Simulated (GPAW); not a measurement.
# The basis that the transmission of a carbon nanotube (3, 3); one C replaced by S needs

Wanted: the zero-bias transmission of a carbon nanotube (3, 3); one C replaced by S on a ladder of levels, with run times.

Calculated with GPAW 26.7.0; GPAW LCAO, PAW setups; Landauer transmission from Green's functions with principal layers (ASE), zero bias.

This is a report of a sequence of runs, with most program output left out.

## 1. The starting structure

The cell holds 144 atoms: 143 C and 1 S. Cell: a = 12.068 Å, b = 12.068 Å, c = 29.514 Å, α = 90.0°, β = 90.0°, γ = 90.0°. Regions: left lead, 60 atoms (60 C); channel, 24 atoms (23 C and 1 S); right lead, 60 atoms (60 C). Vacuum lies along a and b. The structure is stacked along c, and the current runs across the ab planes.

## 2. Single-zeta polarised basis

The second zeta is dropped, the polarisation orbitals stay.

Contents of run.py:

```python
import json
import numpy as np
from ase import Atoms
from ase.transport.calculators import TransportCalculator
from gpaw import GPAW, FermiDirac
from gpaw.lcao.tools import get_lcao_hamiltonian
from scipy.linalg import eigh

# The junction with lead layers at both ends, along the third cell vector
device = Atoms(
    ['C', 'C', 'C', 'C', 'C', 'C', 'C', 'C', 'C', 'C', 'C', 'C', 'C', 'C', 'C', 'C', 'C', 'C', 'C', 'C', 'C', 'C', 'C', 'C', 'C', 'C', 'C', 'C', 'C', 'C', 'C', 'C', 'C', 'C', 'C', 'C', 'C', 'C', 'C', 'C', 'C', 'C', 'C', 'C', 'C', 'C', 'C', 'C', 'C', 'C', 'C', 'C', 'C', 'C', 'C', 'C', 'C', 'C', 'C', 'C', 'C', 'C', 'C', 'C', 'C', 'C', 'C', 'C', 'S', 'C', 'C', 'C', 'C', 'C', 'C', 'C', 'C', 'C', 'C', 'C', 'C', 'C', 'C', 'C', 'C', 'C', 'C', 'C', 'C', 'C', 'C', 'C', 'C', 'C', 'C', 'C', 'C', 'C', 'C', 'C', 'C', 'C', 'C', 'C', 'C', 'C', 'C', 'C', 'C', 'C', 'C', 'C', 'C', 'C', 'C', 'C', 'C', 'C', 'C', 'C', 'C', 'C', 'C', 'C', 'C', 'C', 'C', 'C', 'C', 'C', 'C', 'C', 'C', 'C', 'C', 'C', 'C', 'C', 'C', 'C', 'C', 'C', 'C', 'C'],
    positions=[
        [4.12267, 6.72967, 0.61488],
        [5.01700, 7.79550, 0.61488],
        [5.01700, 4.27250, 0.61488],
        [6.38720, 4.03090, 0.61488],
        [7.59213, 7.34143, 0.61488],
        [8.06800, 6.03400, 0.61488],
        [4.00000, 6.03400, 1.84463],
        [4.47587, 4.72657, 1.84463],
        [5.68080, 8.03710, 1.84463],
        [7.05100, 7.79550, 1.84463],
        [7.05100, 4.27250, 1.84463],
        [7.94534, 5.33833, 1.84463],
        [4.12267, 6.72967, 3.07439],
        [5.01700, 7.79550, 3.07439],
        [5.01700, 4.27250, 3.07439],
        [6.38720, 4.03090, 3.07439],
        [7.59213, 7.34143, 3.07439],
        [8.06800, 6.03400, 3.07439],
        [4.00000, 6.03400, 4.30415],
        [4.47587, 4.72657, 4.30415],
        [5.68080, 8.03710, 4.30415],
        [7.05100, 7.79550, 4.30415],
        [7.05100, 4.27250, 4.30415],
        [7.94534, 5.33833, 4.30415],
        [4.12267, 6.72967, 5.53390],
        [5.01700, 7.79550, 5.53390],
        [5.01700, 4.27250, 5.53390],
        [6.38720, 4.03090, 5.53390],
        [7.59213, 7.34143, 5.53390],
        [8.06800, 6.03400, 5.53390],
[... 108 atom lines left out ...]
        [4.00000, 6.03400, 28.89927],
        [4.47587, 4.72657, 28.89927],
        [5.68080, 8.03710, 28.89927],
        [7.05100, 7.79550, 28.89927],
        [7.05100, 4.27250, 28.89927],
        [7.94534, 5.33833, 28.89927]],
    cell=[[12.068, 0.0, 0.0], [0.0, 12.068, 0.0], [0.0, 0.0, 29.51415]],
    pbc=True)

# One principal layer of the lead: the first 36 atoms of the device
lead = Atoms(
    ['C', 'C', 'C', 'C', 'C', 'C', 'C', 'C', 'C', 'C', 'C', 'C', 'C', 'C', 'C', 'C', 'C', 'C', 'C', 'C', 'C', 'C', 'C', 'C', 'C', 'C', 'C', 'C', 'C', 'C', 'C', 'C', 'C', 'C', 'C', 'C'],
    positions=[
        [4.12267, 6.72967, 0.61488],
        [5.01700, 7.79550, 0.61488],
        [5.01700, 4.27250, 0.61488],
        [6.38720, 4.03090, 0.61488],
        [7.59213, 7.34143, 0.61488],
        [8.06800, 6.03400, 0.61488],
        [4.00000, 6.03400, 1.84463],
        [4.47587, 4.72657, 1.84463],
        [5.68080, 8.03710, 1.84463],
        [7.05100, 7.79550, 1.84463],
        [7.05100, 4.27250, 1.84463],
        [7.94534, 5.33833, 1.84463],
        [4.12267, 6.72967, 3.07439],
        [5.01700, 7.79550, 3.07439],
        [5.01700, 4.27250, 3.07439],
        [6.38720, 4.03090, 3.07439],
        [7.59213, 7.34143, 3.07439],
        [8.06800, 6.03400, 3.07439],
        [4.00000, 6.03400, 4.30415],
        [4.47587, 4.72657, 4.30415],
        [5.68080, 8.03710, 4.30415],
        [7.05100, 7.79550, 4.30415],
        [7.05100, 4.27250, 4.30415],
        [7.94534, 5.33833, 4.30415],
        [4.12267, 6.72967, 5.53390],
        [5.01700, 7.79550, 5.53390],
        [5.01700, 4.27250, 5.53390],
        [6.38720, 4.03090, 5.53390],
        [7.59213, 7.34143, 5.53390],
        [8.06800, 6.03400, 5.53390],
        [4.00000, 6.03400, 6.76366],
        [4.47587, 4.72657, 6.76366],
        [5.68080, 8.03710, 6.76366],
        [7.05100, 7.79550, 6.76366],
        [7.05100, 4.27250, 6.76366],
        [7.94534, 5.33833, 6.76366]],
    cell=[[12.068, 0.0, 0.0], [0.0, 12.068, 0.0], [0.0, 0.0, 7.37854]],
    pbc=True)

settings = dict(mode='lcao', basis='szp(dzp)', xc='PBE', h=0.2,
                occupations=FermiDirac(0.1), maxiter=250,
                mixer=dict(beta=0.1, nmaxold=8, weight=100.0),
                convergence=dict(density=0.0001))
energies = np.arange(-3, 3 + 1e-9, 0.075)
eta = 0.0001
n1, n2 = 1, 1
# k and -k transmit alike, so half of the mesh across the current serves
mesh = [(i, j) for i in range(n1) for j in range(n2) if (i, j) <= (-i % n1, -j % n2)]
weights = np.array([1 if (i, j) == (-i % n1, -j % n2) else 2 for i, j in mesh]) / (n1 * n2)

# [... helper functions left out ...]
fermi_lead = ground_state(lead, (1, 1, 15), 'lead.txt')
fermi_device = ground_state(device, (1, 1, 3), 'device.txt')
# [... loop over the mesh left out, but for ...]
        # Shift the lead onto the potential of the device's first layer
        shift = ((H[:, 0, 0] - H0[:, 0, 0]) / S0[0, 0]).real.mean()
# [...]
kT = 8.617333e-5 * 200
bias = [0.1, 0.2, 0.5, 1.0, 1.5, 2.0]
# [... integrals and printing left out ...]
```

Command:

```bash
$ OMP_NUM_THREADS=1 OPENBLAS_NUM_THREADS=1 python run.py
```

It took 22 min on 1 thread of Arm Neoverse V1, shared host; peak memory 2.4 GiB.

This step gave:

- conductance: 1.684 G₀
- thermopower: 2.330 μV/K
- largest coupling past the next principal layer: 5.16e-15 eV
- largest misfit of the first principal layer: 0.04145 eV
- shift that aligns the lead: -0.002090 eV
- basis functions of the junction: 1296
- basis functions of a principal layer: 324
- transmission at the Fermi level (one spin): 1.674

One spin. Table of transmission, zone mean by energy, zero at the Fermi level:

energy (eV), transmission, zone mean and a bar from the least value:
```
  -3.0000       4.04 ############################
  -2.7750       3.77 ##########################
  -2.4750       3.05 ###################
  -2.2500       1.41 ####
  -2.0250       1.00 
  -1.7250       1.00 
  -1.5000       1.00 
  -1.2750       1.00 
  -0.9750       1.79 #######
  -0.7500       1.85 ########
  -0.5250       1.87 ########
  -0.2250       1.83 ########
   0.0000       1.67 ######
   0.2250       1.42 ####
   0.5250       0.98 
   0.7500       1.22 ##
   0.9750       3.74 #########################
   1.2750       4.09 ############################
   1.5000       4.24 ##############################
   1.6500       4.26 ##############################
   1.7250       4.24 ##############################
   2.0250       4.03 ############################
   2.2500       3.82 ##########################
   2.4750       3.72 #########################
   2.7750       3.71 #########################
   3.0000       3.66 #########################
```

Not self-consistent under bias; the bias window is split evenly. The current through one cell, from the zero-bias transmission by bias:

```
bias (V)  current through one cell, from the zero-bias transmission (μA)
   0.100                                                            13.1
   0.200                                                            26.2
   0.500                                                            64.7
   1.000                                                             122
   1.500                                                             179
   2.000                                                             269
```

Transmission of the three most open eigenchannels against energy, zero at the Fermi level:

```
energy (eV)  channel 1  channel 2  channel 3
    -3.0000      0.998      0.986      0.948
    -2.7750      0.999      0.966      0.925
    -2.4750      0.999      0.819      0.770
    -2.2500      0.999      0.186      0.158
    -2.0250      0.998    1.0e-11    8.5e-12
    -1.7250      0.999          0          0
    -1.5000      0.999          0          0
    -1.2750      0.999     1.5e-9          0
    -0.9750      0.999      0.795          0
    -0.7500      0.999      0.851          0
    -0.5250      0.998      0.868          0
    -0.2250      0.996      0.832          0
     0.0000      0.998      0.677          0
     0.2250      0.974      0.445    6.0e-12
     0.5250      0.975     3.1e-4     1.5e-8
     0.7500      0.640      0.582     3.7e-6
     0.9750      0.997      0.918      0.862
     1.2750      0.998      0.966      0.949
     1.5000      0.999      0.967      0.964
     1.7250      0.999      0.977      0.949
     2.0250      0.999      0.985      0.909
     2.2500      0.999      0.988      0.921
     2.4750      0.998      0.991      0.931
     2.7750      0.997      0.994      0.936
     3.0000      0.996      0.995      0.937
```

Couplings past the next layer reach 5.2e-15 eV, small enough to drop; the matrix elements of the cell's first layer differ from the bulk lead's by up to 0.041 eV. That layer keeps its own values in the calculation, and only beyond it is the lead taken as perfect.

## 3. Minimal basis, basis sz(dzp)

One function for each valence shell of the setup, as for a first survey of a large system.

Edit run.py of step 2 so:

```diff
@@ -95,3 +95,3 @@
 
-settings = dict(mode='lcao', basis='szp(dzp)', xc='PBE', h=0.2,
+settings = dict(mode='lcao', basis='sz(dzp)', xc='PBE', h=0.2,
                 occupations=FermiDirac(0.1), maxiter=250,
```

Wall time 4.3 min (1 thread); peak memory 1.7 GiB.

Numbers from this step:

| Quantity | Value |
| --- | --- |
| conductance | 1.409 G₀ |
| thermopower | 6.063 μV/K |
| largest coupling past the next principal layer | 3.36e-15 eV |
| largest misfit of the first principal layer | 0.04281 eV |
| shift that aligns the lead | -0.006226 eV |
| basis functions of the junction | 576 |
| basis functions of a principal layer | 144 |
| transmission at the Fermi level (one spin) | 1.415 |

One spin. Table of transmission, zone mean by energy, zero at the Fermi level:

```
energy (eV)  transmission, zone mean
      -3.00                     3.73
      -2.85                     3.57
      -2.70                     3.35
      -2.55                     2.99
      -2.33                     1.77
      -2.17                    0.999
      -2.02                    0.999
      -1.88                    0.998
      -1.73                    0.998
      -1.57                    0.996
      -1.35                    0.993
      -1.20                     1.76
      -1.05                     1.81
      -0.90                     1.83
      -0.75                     1.84
      -0.60                     1.84
      -0.38                     1.78
      -0.23                     1.69
      -0.07                     1.53
       0.00                     1.42
       0.07                     1.27
       0.23                    0.930
       0.38                    0.611
       0.60                   0.0383
       0.75                    0.583
       0.90                     1.20
       1.05                     1.14
       1.20                     2.22
       1.35                     3.64
       1.57                     4.14
       1.73                     4.27
       1.88                     4.34
       1.95                     4.36
       2.02                     4.35
       2.17                     4.33
       2.33                     4.27
       2.55                     4.12
       2.70                     3.99
       2.85                     3.85
       3.00                     3.72
```

Not self-consistent under bias; the bias window is split evenly. Table of current through one cell, from the zero-bias transmission by bias:

```
bias (V)  current through one cell, from the zero-bias transmission (μA)
   0.100                                                            10.9
   0.200                                                            21.7
   0.500                                                            52.8
   1.000                                                            98.6
   1.500                                                             137
   2.000                                                             193
```

Transmission of the three most open eigenchannels against energy, zero at the Fermi level:

```
energy (eV)  channel 1  channel 2  channel 3
    -3.0000      0.996      0.982      0.939
    -2.7750      0.998      0.954      0.908
    -2.4750      0.999      0.734      0.691
    -2.2500      0.999     0.0658     0.0575
    -2.0250      0.999    5.1e-12    3.9e-12
    -1.7250      0.998    3.4e-12          0
    -1.5000      0.996          0          0
    -1.2750      0.991      0.740          0
    -0.9750      0.979      0.845          0
    -0.7500      0.959      0.885          0
    -0.5250      0.921      0.902          0
    -0.2250      0.907      0.780          0
     0.0000      0.873      0.542          0
     0.2250      0.787      0.143          0
     0.5250      0.211    0.00605    2.8e-11
     0.7500      0.502     0.0812    1.6e-11
     0.9750      0.994      0.210    1.8e-10
     1.2750      0.998      0.825      0.779
     1.5000      0.998      0.949      0.939
     1.7250      0.998      0.968      0.963
     2.0250      0.997      0.984      0.961
     2.2500      0.997      0.988      0.956
     2.4750      0.996      0.991      0.969
     2.7750      0.995      0.992      0.977
     3.0000      0.994      0.992      0.979
```

At the Fermi level the transmission is 1.42. The current reaches 193 μA at 2 V, close to what the ratio of current to bias at 0.1 V would give.

## 4. revPBE in the szp basis: xc = "revPBE"

Back in the szp basis, the functional changes from PBE to revPBE, to set the spread between functionals beside that between bases.

Edit run.py of step 3 so:

```diff
@@ -95,3 +95,3 @@
 
-settings = dict(mode='lcao', basis='sz(dzp)', xc='PBE', h=0.2,
+settings = dict(mode='lcao', basis='szp(dzp)', xc='revPBE', h=0.2,
                 occupations=FermiDirac(0.1), maxiter=250,
```

Wall time 22 min (1 thread); peak memory 2.4 GiB.

Numbers from this step:

| Item | Value |
| --- | --- |
| conductance | 1.685 G₀ |
| thermopower | 2.306 μV/K |
| largest coupling past the next principal layer | 3.14e-15 eV |
| largest misfit of the first principal layer | 0.04141 eV |
| shift that aligns the lead | -0.001947 eV |
| basis functions of the junction | 1296 |
| basis functions of a principal layer | 324 |
| transmission at the Fermi level (one spin) | 1.674 |

One spin. Table of transmission, zone mean by energy, zero at the Fermi level:

```
energy (eV)  transmission, zone mean
      -3.00                     4.03
      -2.85                     3.86
      -2.70                     3.63
      -2.55                     3.27
      -2.33                     2.04
      -2.17                    0.998
      -2.02                    0.998
      -1.88                    0.999
      -1.73                    0.999
      -1.57                    0.998
      -1.35                    0.999
      -1.20                     1.57
      -1.05                     1.75
      -0.90                     1.82
      -0.75                     1.85
      -0.60                     1.86
      -0.53                     1.86
      -0.38                     1.86
      -0.23                     1.83
      -0.07                     1.77
       0.00                     1.67
       0.07                     1.65
       0.23                     1.42
       0.38                     1.09
       0.60                    0.998
       0.75                     1.15
       0.90                     3.41
       1.05                     3.95
       1.20                     4.00
       1.35                     4.16
       1.57                     4.26
       1.65                     4.26
       1.73                     4.24
       1.88                     4.16
       2.02                     4.03
       2.17                     3.89
       2.33                     3.78
       2.55                     3.72
       2.70                     3.71
       2.85                     3.71
       3.00                     3.67
```

The conductance equals that of the szp run to 0.2 %.

## 5. All levels side by side

Times are for 1 thread of Arm Neoverse V1, shared host. The runs compared:

```
no.         run  conductance (G₀)     time  memory (GiB)
  1         szp             1.684   22 min           2.4
  2          sz             1.409  4.3 min           1.7
  3  szp revPBE             1.685   22 min           2.4
```

## 6. Comparison

The curves are compared point by point over the common energies.

This step: comparison of transmission and cost over codes and levels (GPAW 26.7.0).

Ladder, by row:

```
      step  code  T at the Fermi level (sum over the listed spins)  conductance (G0)  r.m.s. T(E) from the first  wall time (s)  peak memory (GiB)  threads
       szp  GPAW                                             1.674             1.684                           0           1303               2.38        1
        sz  GPAW                                             1.415             1.409                      0.7326            258               1.74        1
szp-revPBE  GPAW                                             1.674             1.685                     0.03108           1309               2.38        1
```

The transmission, zone mean, sum over the listed spins by energy, zero at the Fermi level:

```
energy (eV)    szp     sz  szp-revPBE
    -3.0000   4.04   3.73        4.03
    -2.7750   3.77   3.47        3.75
    -2.4750   3.05   2.70        3.00
    -2.2500   1.41   1.14        1.24
    -2.0250  0.998  0.999       0.998
    -1.7250  0.999  0.998       0.999
    -1.5000  0.999  0.996       0.999
    -1.2750  0.999   1.73       0.999
    -0.9750   1.79   1.82        1.79
    -0.7500   1.85   1.84        1.85
    -0.5250   1.87   1.82        1.86
    -0.2250   1.83   1.69        1.83
     0.0000   1.67   1.42        1.67
     0.2250   1.42  0.930        1.42
     0.5250  0.976  0.217       0.976
     0.7500   1.22  0.583        1.15
     0.9750   3.74   1.20        3.76
     1.2750   4.09   3.22        4.09
     1.5000   4.24   4.03        4.24
     1.6500   4.26   4.22        4.26
     1.7250   4.24   4.27        4.24
     1.9500   4.10   4.36        4.10
     2.0250   4.03   4.35        4.03
     2.2500   3.82   4.30        3.83
     2.4750   3.72   4.17        3.73
     2.7750   3.71   3.92        3.71
     3.0000   3.66   3.72        3.67
```

[end of part 1 of 2]

[Logs are printed without paths, hosts, clocks, repeated set-up lines and the standing remarks that a program may print on its own settings, such as how far it seeks lower states.]

[Hosts, paths, dates, database ids (printed as entryN), source tags and the programs' standing remarks are cut or masked in the printed files.]
